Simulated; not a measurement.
## linear Ni chain: one chain at several levels of theory

How many channels does the linear Ni chain carry, and how sure is the answer?

Calculated with an electronic-structure code; DFT PBE, plane waves, PAW; relaxation of a chain's period, in the first sound run; inputs show where later runs differ.

## (1) The starting structure

The cell holds 1 atom: 1 Ni. Its edges and angles: a = 7.500 Å, b = 7.500 Å, c = 2.306 Å, α = 90.0°, β = 90.0°, γ = 90.0°. Vacuum lies along a and b. The structure's axis is c.

## (2) Relaxing the period, level PBE, cutoff 420 eV

Band widths follow the bond lengths, so the chain is relaxed first. The atoms and the third cell vector are free; the box across stays fixed as vacuum. Moments are seeded so that a magnetic state can form if it lies lower. A Fermi-Dirac smearing is set since the result may be a metal. The pressure printed is a third of the stress's trace over the whole box, vacuum included; only the stress along the axis is relaxed.

The input, input.yaml:

```yaml
crystal:
  lattice:
    - [7.5, 0.0, 0.0]
    - [0.0, 7.5, 0.0]
    - [0.0, 0.0, 2.3064]
  atoms:
    - { symbol: Ni, position: [0.5, 0.5, 0.0], spin: 1.0 }
magnetization:
  spin_polarized: true
kpoints:
  mp_grid: { grid: [1, 1, 35] }
scf:
  occupations: { method: fermi_dirac, width: 0.05 }
hamiltonian:
  xc: pbe
relax:
  cell: { fix: [a, b, alpha, beta, gamma] }
  max_steps: 60
```

Run with:

```console
$ dft run input.yaml --threads 4 --pin off --max-ram 8192MiB --backend cpu --events-out ev --progress --plain --runs-dir out
```

Numbers of over 12 decimals in the logs are rounded to 6 here.

What it wrote:

```text
Engine: dft, aarch64-unknown-linux-gnu
Pseudopotentials: kind: paw
Pseudopotential: Ni, paw, valence charge 18, recommended cutoff 420 eV (normal), Ni.paw
Functional definition: PBE
  parameter kappa = 0.804
  parameter beta = 0.066725
  exchange = pbe_x(kappa = kappa, mu = beta*pi^2/3)
  correlation = pbe_c(beta = beta)
Crystal: 1 atoms, lattice volume = 129.735 Å³
Basis set: ecut = 420 eV, 2527 PW (Γ), exchange–correlation on 108×108×32 points (8 copies of the dense FFT grid, shifted against one another)
Bands: 14, of which v1, the nominal top of the filled ones, is band 9 counted from 1 (8 counted from 0)
Symmetry: 16 space group operations
Space group: P4/mmm (ITA 123), of the structure as read, at distance tolerance 5.1e-5 Å
Magnetic group: BNS 123.339 (UNI 999), of the structure as read, at distance tolerance 5.1e-5 Å
k-points: 18 of 35
Non-local potential: Ni, projectors of the file, l = 0: 3, l = 1: 2, l = 2: 3, l = 3: 1
PAW form: soft (Blöchl's): semilocal exchange-correlation on the pseudo side does not see the compensation charge
PAW one-centre angular grid: Ni, 590 points (default); XC on 64 Gauss nodes
Initial density: superposition of atomic densities (neutral atoms: chi_scale 0, normalization atom)
Starting moments: Σ|m| = 1 μB on 1 of 1 site
Initial wavefunctions: pseudopotential atomic-orbital guess
Functional: x = pbe(κ = 0.804, μ = 0.219515), c = pbe(β = 0.066725)
SCF iter   1: F=—  HF=-5835.688371 eV  |F-HF|=—  |Δ(HF+E_count)|=         —  Δρ=3.26e-2 (↑3.26e-2 ↓1.11e-2)  dr2=1.77e0  dr2_m=1.90e-1  M=1.238 μB ∫|m|=1.242 μB  β_m=0.30  ethr=3.10e-3  ⟨swp⟩=5.3  Hψ=2947  notcnv=0
Mixer restart at iter 1: flushing history
preconditioner: auto → LDOS  [metal: Δε(μ)=0.020 eV  Ē_g=6.635 eV  σ=0.050 eV  W_gap=0.10  n_scr=20 (ndim 8)  ℏωp=10.3 eV  f_vac=0.709  D(μ)=5.74/eV (n_scr^D=38)]
spin=Collinear: LDOS preconditioning applied to the charge; magnetization (m = ρ↑ − ρ↓) channel mixes plain (no charge-response kernel on spin).
SCF iter   2: F=—  HF=-5836.140544 eV  |F-HF|=—  |Δ(HF+E_count)|=   4.52e-1  Δρ=1.87e-2 (↑1.87e-2 ↓7.13e-3)  dr2=4.54e-1  dr2_m=1.37e-1  M=1.289 μB ∫|m|=1.296 μB  β_m=0.49  ethr=3.10e-3  ⟨swp⟩=2.3  Hψ=1143  notcnv=0  defer=8
SCF iter   3: F=—  HF=-5836.739191 eV  |F-HF|=—  |Δ(HF+E_count)|=   5.99e-1  Δρ=4.94e-3 (↑4.94e-3 ↓4.02e-3)  dr2=8.00e-2  dr2_m=4.51e-3  M=1.225 μB ∫|m|=1.256 μB  β_m=0.57  ethr=2.52e-3  ⟨swp⟩=2.9  Hψ=955  notcnv=0  defer=8
SCF iter   4: F=—  HF=-5836.880120 eV  |F-HF|=—  |Δ(HF+E_count)|=         —  Δρ=3.13e-3 (↑1.47e-3 ↓3.13e-3)  dr2=3.61e-3  dr2_m=5.74e-3  M=1.199 μB ∫|m|=1.233 μB  β_m=0.57  ethr=4.44e-4  ⟨swp⟩=2.7  Hψ=1026  notcnv=0  defer=8
Mixer restart at iter 4: flushing history
SCF iter   5: F=—  HF=-5836.892268 eV  |F-HF|=—  |Δ(HF+E_count)|=   1.21e-2  Δρ=1.80e-3 (↑1.15e-3 ↓1.80e-3)  dr2=7.09e-4  dr2_m=2.21e-3  M=1.196 μB ∫|m|=1.228 μB  β_m=0.79  ethr=2.01e-5  ⟨swp⟩=2.0  Hψ=947  notcnv=0  defer=8
SCF iter   6: F=—  HF=-5836.898437 eV  |F-HF|=—  |Δ(HF+E_count)|=   6.17e-3  Δρ=1.75e-3 (↑3.81e-4 ↓1.75e-3)  dr2=2.27e-3  dr2_m=7.51e-4  M=1.180 μB ∫|m|=1.210 μB  β_m=0.83  ethr=3.94e-6  ⟨swp⟩=2.0  Hψ=1027  notcnv=0  defer=10
SCF iter   7: F=—  HF=-5836.898624 eV  |F-HF|=—  |Δ(HF+E_count)|=   1.86e-4  Δρ=1.35e-3 (↑7.71e-5 ↓1.35e-3)  dr2=2.94e-4  dr2_m=5.58e-4  M=1.183 μB ∫|m|=1.212 μB  β_m=0.68  ethr=3.94e-6  ⟨swp⟩=2.1  Hψ=945  notcnv=0  defer=10
SCF iter   8: F=-5836.903317 eV  HF=-5836.901741 eV  |F-HF|=1.58e-3  |Δ(HF+E_count)|=   3.12e-3  Δρ=2.24e-3 (↑1.26e-4 ↓2.24e-3)  dr2=7.57e-4  dr2_m=1.55e-3  M=1.185 μB ∫|m|=1.214 μB  β_m=0.35  ethr=1.63e-6  ⟨swp⟩=2.0  Hψ=934  notcnv=0  defer=10
SCF iter   9: F=-5836.906213 eV  HF=-5836.905033 eV  |F-HF|=1.18e-3  |Δ(HF+E_count)|=   3.29e-3  Δρ=1.93e-3 (↑6.21e-5 ↓1.93e-3)  dr2=5.96e-4  dr2_m=1.16e-3  M=1.187 μB ∫|m|=1.218 μB  β_m=0.96  ethr=1.63e-6  ⟨swp⟩=2.0  Hψ=900  notcnv=0  defer=10
SCF iter  10: F=-5836.899981 eV  HF=-5836.899146 eV  |F-HF|=8.35e-4  |Δ(HF+E_count)|=   5.89e-3  Δρ=1.64e-3 (↑8.97e-5 ↓1.64e-3)  dr2=4.29e-4  dr2_m=8.05e-4  M=1.184 μB ∫|m|=1.213 μB  β_m=0.96  ethr=1.63e-6  ⟨swp⟩=2.0  Hψ=1078  notcnv=0  defer=10  recentre
SCF iter  11: F=-5836.907559 eV  HF=-5836.907537 eV  |F-HF|=2.13e-5  |Δ(HF+E_count)|=   8.39e-3  Δρ=3.52e-4 (↑3.79e-5 ↓3.52e-4)  dr2=3.39e-5  dr2_m=3.58e-5  M=1.192 μB ∫|m|=1.225 μB  β_m=0.97  ethr=1.63e-6  ⟨swp⟩=2.4  Hψ=1048  notcnv=0  defer=10
SCF iter  12: F=-5836.907084 eV  HF=-5836.906352 eV  |F-HF|=7.32e-4  |Δ(HF+E_count)|=   1.19e-3  Δρ=1.56e-3 (↑9.66e-6 ↓1.56e-3)  dr2=3.76e-4  dr2_m=7.25e-4  M=1.189 μB ∫|m|=1.221 μB  β_m=0.97  ethr=1.88e-7  ⟨swp⟩=2.5  Hψ=1219  notcnv=0  defer=10  recentre
SCF iter  13: F=-5836.905408 eV  HF=-5836.899144 eV  |F-HF|=6.26e-3  |Δ(HF+E_count)|=   7.21e-3  Δρ=4.53e-3 (↑4.09e-5 ↓4.53e-3)  dr2=3.18e-3  dr2_m=6.16e-3  M=1.196 μB ∫|m|=1.233 μB  β_m=0.97  ethr=1.88e-7  ⟨swp⟩=3.1  Hψ=1264  notcnv=0  defer=10  recentre
SCF iter  14: F=-5836.907573 eV  HF=-5836.907566 eV  |F-HF|=6.85e-6  |Δ(HF+E_count)|=   8.42e-3  Δρ=1.98e-4 (↑6.12e-6 ↓1.98e-4)  dr2=5.99e-6  dr2_m=1.19e-5  M=1.191 μB ∫|m|=1.224 μB  β_m=0.76  ethr=1.88e-7  ⟨swp⟩=3.0  Hψ=1457  notcnv=0  defer=10
SCF iter  15: F=-5836.907576 eV  HF=-5836.907575 eV  |F-HF|=9.78e-7  |Δ(HF+E_count)|=   8.83e-6  Δρ=5.81e-5 (↑1.71e-6 ↓5.81e-5)  dr2=6.04e-7  dr2_m=1.03e-6  M=1.192 μB ∫|m|=1.224 μB  β_m=0.87  ethr=3.33e-8  ⟨swp⟩=2.7  Hψ=831  notcnv=0  defer=10
SCF iter  16: F=-5836.907576 eV  HF=-5836.907576 eV  |F-HF|=1.38e-7  |Δ(HF+E_count)|=   9.59e-7  Δρ=2.28e-5 (↑1.29e-6 ↓2.28e-5)  dr2=9.28e-8  dr2_m=1.53e-7  M=1.192 μB ∫|m|=1.224 μB  β_m=0.94  ethr=3.36e-9  ⟨swp⟩=1.9  Hψ=555  notcnv=0  defer=10
SCF iter  17: F=-5836.907576 eV  HF=-5836.907576 eV  |F-HF|=1.63e-8  |Δ(HF+E_count)|=   1.90e-7  Δρ=7.66e-6 (↑8.15e-7 ↓7.66e-6)  dr2=1.13e-8  dr2_m=1.74e-8  M=1.192 μB ∫|m|=1.224 μB  β_m=0.74  ethr=5.16e-10  ⟨swp⟩=2.8  Hψ=849  notcnv=0  defer=10
SCF iter  18: F=-5836.907576 eV  HF=-5836.907576 eV  |F-HF|=2.39e-9  |Δ(HF+E_count)|=   3.04e-8  Δρ=4.84e-6 (↑3.30e-7 ↓4.84e-6)  dr2=5.23e-9  dr2_m=7.29e-9  M=1.192 μB ∫|m|=1.224 μB  ethr=6.29e-11  ⟨swp⟩=1.7  Hψ=1616  notcnv=0
at 2 of the mixer's solves, the last at iteration 8, it left a direction of its history that read negative out of its fit and stepped the other way along it
SCF 1 converged in 18 iterations: F = -5836.907576 eV  dr2 = 5.23e-9
  greatest PAW one-centre occupation: 1.002 electrons in one spin orbital (limit 2), on the Ni atom at site 0 (counted from 0), in its partial waves of l = 1
[...]
SCF iter   6: F=—  HF=-5836.955575 eV  |F-HF|=—  |Δ(HF+E_count)|=   1.53e-5  Δρ=1.22e-4 (↑4.17e-5 ↓1.22e-4)  dr2=1.73e-5  dr2_m=2.67e-6  M=1.141 μB ∫|m|=1.182 μB  β_m=0.80  ethr=7.06e-8  ⟨swp⟩=2.1  Hψ=649  notcnv=0
SCF iter   7: F=—  HF=-5836.955578 eV  |F-HF|=—  |Δ(HF+E_count)|=   2.39e-6  Δρ=3.24e-5 (↑1.02e-5 ↓3.24e-5)  dr2=9.94e-7  dr2_m=2.20e-7  M=1.140 μB ∫|m|=1.182 μB  β_m=0.80  ethr=7.06e-8  ⟨swp⟩=2.1  Hψ=690  notcnv=0
SCF iter   8: F=—  HF=-5836.955578 eV  |F-HF|=—  |Δ(HF+E_count)|=   2.48e-7  Δρ=4.76e-6 (↑2.42e-6 ↓4.76e-6)  dr2=8.17e-9  dr2_m=8.58e-9  M=1.140 μB ∫|m|=1.182 μB  β_m=0.90  ethr=5.52e-9  ⟨swp⟩=2.9  Hψ=983  notcnv=0
SCF iter   9: F=-5836.955578 eV  HF=-5836.955578 eV  |F-HF|=9.89e-10  |Δ(HF+E_count)|=   9.84e-9  Δρ=1.32e-6 (↑3.62e-7 ↓1.32e-6)  dr2=1.61e-9  dr2_m=5.38e-10  M=1.140 μB ∫|m|=1.182 μB  ethr=4.54e-11  ⟨swp⟩=2.7  Hψ=1894  notcnv=0
SCF 3 converged in 9 iterations: F = -5836.955578 eV  dr2 = 1.61e-9
relax step   3: F+E_penalty+E_count = -5836.95557788 eV  Δ(F+E_penalty+E_count) = -2.090e-2 eV  max|allowed force component| = 0.000e0 eV/Å  Δτ_max = 0.0000 Å  P = +0.158 GPa  Ω = 120.984 Å³  energy of the carried Pulay correction = +4.844e-4 eV  fix = [a, b, alpha, beta, gamma]  reactions: a -0.119, b -0.119 GPa  (9 SCF iters, dr2 threshold 1.00e-7 eV, accepted)
[...]
relax step   4: F+E_penalty+E_count = -5836.95913545 eV  Δ(F+E_penalty+E_count) = -3.558e-3 eV  max|allowed force component| = 0.000e0 eV/Å  Δτ_max = 0.0000 Å  P = -0.072 GPa  Ω = 122.615 Å³  energy of the carried Pulay correction = +3.928e-4 eV  fix = [a, b, alpha, beta, gamma]  reactions: a -0.119, b -0.119 GPa  (8 SCF iters, dr2 threshold 1.00e-7 eV, accepted)
Basis set: ecut = 420 eV, 2431 PW (Γ), exchange–correlation on 108×108×30 points (8 copies of the dense FFT grid, shifted against one another)
Initial wavefunctions: pseudopotential atomic-orbital guess (no wavefunctions were taken with the density)
iter 1 solved again at ethr=1.67e-7 eV; its pass at ethr=3.10e-3 eV (dr2=3.01e-5 eV) is discarded
SCF iter   1: F=—  HF=-5836.958608 eV  |F-HF|=—  |Δ(HF+E_count)|=         —  Δρ=1.02e-4 (↑3.48e-5 ↓1.02e-4)  dr2=1.23e-5  dr2_m=1.92e-6  M=1.158 μB ∫|m|=1.195 μB  β_m=0.65  ethr=1.67e-7  ⟨swp⟩=3.0  Hψ=4265  notcnv=0
preconditioner: auto → LDOS  [metal: Δε(μ)=0.048 eV  Ē_g=6.867 eV  σ=0.050 eV  W_gap=0.24  n_scr=8 (ndim 8)  ℏωp=10.6 eV  f_vac=0.740  D(μ)=2.55/eV (n_scr^D=20)]
spin=Collinear: LDOS preconditioning applied to the charge; magnetization (m = ρ↑ − ρ↓) channel mixes plain (no charge-response kernel on spin).
SCF iter   2: F=—  HF=-5836.958607 eV  |F-HF|=—  |Δ(HF+E_count)|=   1.53e-6  Δρ=5.09e-5 (↑5.09e-5 ↓4.53e-5)  dr2=8.20e-6  dr2_m=1.61e-8  M=1.157 μB ∫|m|=1.194 μB  β_m=0.57  ethr=6.83e-8  ⟨swp⟩=2.1  Hψ=806  notcnv=0
SCF iter   3: F=—  HF=-5836.958605 eV  |F-HF|=—  |Δ(HF+E_count)|=   2.05e-6  Δρ=3.28e-5 (↑1.74e-5 ↓3.28e-5)  dr2=5.34e-7  dr2_m=5.36e-7  M=1.157 μB ∫|m|=1.194 μB  β_m=0.57  ethr=4.55e-8  ⟨swp⟩=2.3  Hψ=656  notcnv=0
SCF iter   4: F=—  HF=-5836.958606 eV  |F-HF|=—  |Δ(HF+E_count)|=   7.76e-7  Δρ=2.31e-5 (↑2.31e-5 ↓7.49e-6)  dr2=7.65e-7  dr2_m=1.06e-7  M=1.157 μB ∫|m|=1.194 μB  β_m=0.60  ethr=2.97e-9  ⟨swp⟩=2.0  Hψ=899  notcnv=0
SCF iter   5: F=—  HF=-5836.958606 eV  |F-HF|=—  |Δ(HF+E_count)|=   5.07e-7  Δρ=1.19e-5 (↑1.19e-5 ↓4.55e-6)  dr2=2.09e-7  dr2_m=3.01e-8  M=1.157 μB ∫|m|=1.194 μB  β_m=0.80  ethr=2.97e-9  ⟨swp⟩=1.7  Hψ=584  notcnv=0
SCF iter   6: F=—  HF=-5836.958606 eV  |F-HF|=—  |Δ(HF+E_count)|=   1.39e-8  Δρ=3.72e-6 (↑3.72e-6 ↓1.45e-6)  dr2=2.28e-8  dr2_m=2.17e-9  M=1.157 μB ∫|m|=1.194 μB  β_m=0.59  ethr=1.16e-9  ⟨swp⟩=1.6  Hψ=547  notcnv=0
SCF iter   7: F=—  HF=-5836.958606 eV  |F-HF|=—  |Δ(HF+E_count)|=   2.00e-8  Δρ=5.20e-7 (↑3.41e-7 ↓5.20e-7)  dr2=4.10e-10  dr2_m=6.30e-11  M=1.157 μB ∫|m|=1.194 μB  β_m=0.79  ethr=1.27e-10  ⟨swp⟩=2.1  Hψ=625  notcnv=0
SCF iter   8: F=—  HF=-5836.958606 eV  |F-HF|=—  |Δ(HF+E_count)|=   1.61e-8  Δρ=2.00e-7 (↑2.00e-7 ↓1.31e-7)  dr2=5.65e-11  dr2_m=8.65e-12  M=1.157 μB ∫|m|=1.194 μB  β_m=0.71  ethr=2.28e-12  ⟨swp⟩=2.1  Hψ=701  notcnv=0
SCF iter   9: F=—  HF=-5836.958606 eV  |F-HF|=—  |Δ(HF+E_count)|=  4.55e-12  Δρ=1.12e-7 (↑2.67e-8 ↓1.12e-7)  dr2=2.58e-12  dr2_m=4.30e-12  M=1.157 μB ∫|m|=1.194 μB  β_m=0.83  ethr=1.00e-12  ⟨swp⟩=1.6  Hψ=525  notcnv=0
SCF iter  10: F=—  HF=-5836.958606 eV  |F-HF|=—  |Δ(HF+E_count)|=  1.46e-11  Δρ=6.26e-8 (↑1.44e-8 ↓6.26e-8)  dr2=7.91e-13  dr2_m=1.44e-12  M=1.157 μB ∫|m|=1.194 μB  β_m=0.92  ethr=1.00e-12  ⟨swp⟩=1.2  Hψ=510  notcnv=0
SCF iter  11: F=-5836.958606 eV  HF=-5836.958606 eV  |F-HF|=1.27e-11  |Δ(HF+E_count)|=  9.09e-12  Δρ=1.12e-7 (↑1.66e-8 ↓1.12e-7)  dr2=7.77e-12  dr2_m=3.65e-12  M=1.157 μB ∫|m|=1.194 μB  ethr=1.00e-12  ⟨swp⟩=3.6  Hψ=1843  notcnv=0
SCF 5 converged in 11 iterations: F = -5836.958606 eV  dr2 = 7.77e-12
relax step   5: F+E_penalty+E_count = -5836.95860603 eV  Δ(F+E_penalty+E_count) = +5.294e-4 eV  max|allowed force component| = 0.000e0 eV/Å  Δτ_max = 0.0000 Å  P = -0.070 GPa  Ω = 122.615 Å³  fix = [a, b, alpha, beta, gamma]  reactions: a -0.117, b -0.117 GPa  stress off target by 2.52e-2 GPa on what of the cell is left free  SCF on the basis re-selected at this cell (its energy is not comparable with the rows above)  (11 SCF iters)
basis re-selected at this cell: Δ(F+E_penalty+E_count) = +5.294e-4 eV, ΔP = +0.002 GPa vs the last step (what re-selecting the basis moved, of the pressure what is left beyond the Pulay correction that the steps carried, after the strain that the cell walked since its last selection, with what the two solves' SCF thresholds leave and, on support functions, any second-order correction that the steps lacked; it is no measure of the basis error at this ecutwfc). The dense FFT grid was sized anew with the basis: this SCF ran on 54×54×15 points, the steps before it on 54×54×16, so part of this shift can come from that change (see relax.cell in the input reference). [rest of the remark cut]
SCF converged after 11 iterations
Magnetization: 1.1566 μB (9.5783 up, 8.4217 down)
Absolute magnetization: 1.1937 μB (∫|ρ↑−ρ↓|, with the PAW one-centre terms)
Spin contamination: 0.0077 ħ² per cell (⟨S²⟩ above its minimum at these occupations)
Per-site moments (μB) at R_I (Å): [(1.111399, 0.899180)]
Free energy (F): -5836.958606 eV
Harris-Foulkes:  -5836.958606 eV  (|F-HF|=1.27e-11)
Internal energy: -5836.936977 eV  (E = F + TS)
E sigma→0 (E₀):  -5836.947791 eV
Entropy (-TS):   -0.021629 eV (-21.629 meV/atom)
Fermi energy:    -2.877176 eV
--- Per-component energies (eV) ---
  E_band       = -649.893658
  E_kinetic    = 280.133497
  E_local      = -8338.552793  (includes V_loc(G=0)·N_el)
  E_nonlocal   = 644.447615
  E_hartree    = 3702.675963
  E_xc         = -80.639744
  E_vxc        = -103.546107  (∫ρ·V_xc dr)
  E_paw        = -1636.616102  (= ΣΔE_a)
  E_vpaw       = -537.728599  (= ΣTr[D̂ρ^β])
  E_aug_tail   = 0.000532  (compensation charges beyond the density's cutoff)
  E_ewald      = -408.385945
  E_smearing   = -0.021629  (= −TS)
  E_closure    = -0.000000  (closes the sum)
  Σ components = -5836.958606   (vs F -5836.958606, Δ=0.00e0)
--- Forces (eV/Å), atoms counted from 1 ---
  atom   1  Ni     0.00000000     0.00000000     0.00000000
  max |Σ_I F_I| component: 1.77e-28 eV/Å
--- Stress (GPa, compression-positive) ---
       -0.117445       0.000000       0.000000
        0.000000      -0.117445       0.000000
        0.000000       0.000000       0.025201
  P = ⅓ Tr σ = -0.0699 GPa (-0.699 kbar)
--- Relaxed structure (4 steps of the walk, 4 accepted, 1 SCFs on fresh bases) ---
  F+E_penalty+E_count = -5836.95860603 eV   max|allowed force component| = 0.000e0 eV/Å   (the final SCF, on the basis selected at the relaxed cell)
  cell:  # Å, volume = 122.6154 Å³
    - [7.5, 0.0, 0.0]
    - [0.0, 7.5, 0.0]
    - [0.0, 0.0, 2.179829]
  atoms:
    - { symbol: Ni, position: [0.5, 0.5, 0.0] }
```

The job ended after 6.5 s (4 threads of Arm Neoverse V2, shared host; peak memory 0.4 GiB; 23 s of CPU time).

Relaxation path:

| step | energy less that of the first step (eV) | largest force component (eV/Å) | pressure (GPa) | volume (Å³) |
| --- | --- | --- | --- | --- |
| 1 | 0.0000 | 0.0000 | -0.78 | 129.73 |
| 2 | -0.0271 | 0.0000 | -0.60 | 127.39 |
| 3 | -0.0480 | 0.0000 | 0.16 | 120.98 |
| 4 | -0.0516 | 0.0000 | -0.07 | 122.62 |
| 5* | -0.0510 | 0.0000 | -0.07 | 122.62 |

Relaxation steps marked * repeat the geometry before them on a plane-wave basis chosen anew for their cell, so energy and pressure can jump there.

```csv
cell as run,before,after,change
c (Å),2.306,2.180,-5.5 %
```

The relaxed structure:

```cif
data_structure
_symmetry_space_group_name_H-M 'P 1'
_symmetry_Int_Tables_number 1
_cell_length_a 7.5000
_cell_length_b 7.5000
_cell_length_c 2.1798
_cell_angle_alpha 90.000
_cell_angle_beta 90.000
_cell_angle_gamma 90.000
_cell_volume 122.62
loop_
_atom_site_label
_atom_site_type_symbol
_atom_site_fract_x
_atom_site_fract_y
_atom_site_fract_z
_atom_site_occupancy
Ni1 Ni 0.50000 0.50000 0.00000 1
```

Numbers from this step:

```
energy at zero smearing    : -5836.9478 eV
total moment               : 1.157 μB
absolute moment            : 1.194 μB
cell length along the wire : 2.180 Å
```

Site moment by atom:

```
atom  site moment (μB)
 Ni1              1.11
```

The cell's length comes to 2.180 Å with an absolute moment of 1.19 μB a cell.

[end of part 1 of 4]

[Logs are printed without paths, hosts, clocks, repeated set-up lines and the standing remarks that a program may print on its own settings, such as how far it seeks lower states.]

[Hosts, paths, dates, database ids (printed as entryN), source tags and the programs' standing remarks are cut or masked in the printed files.]
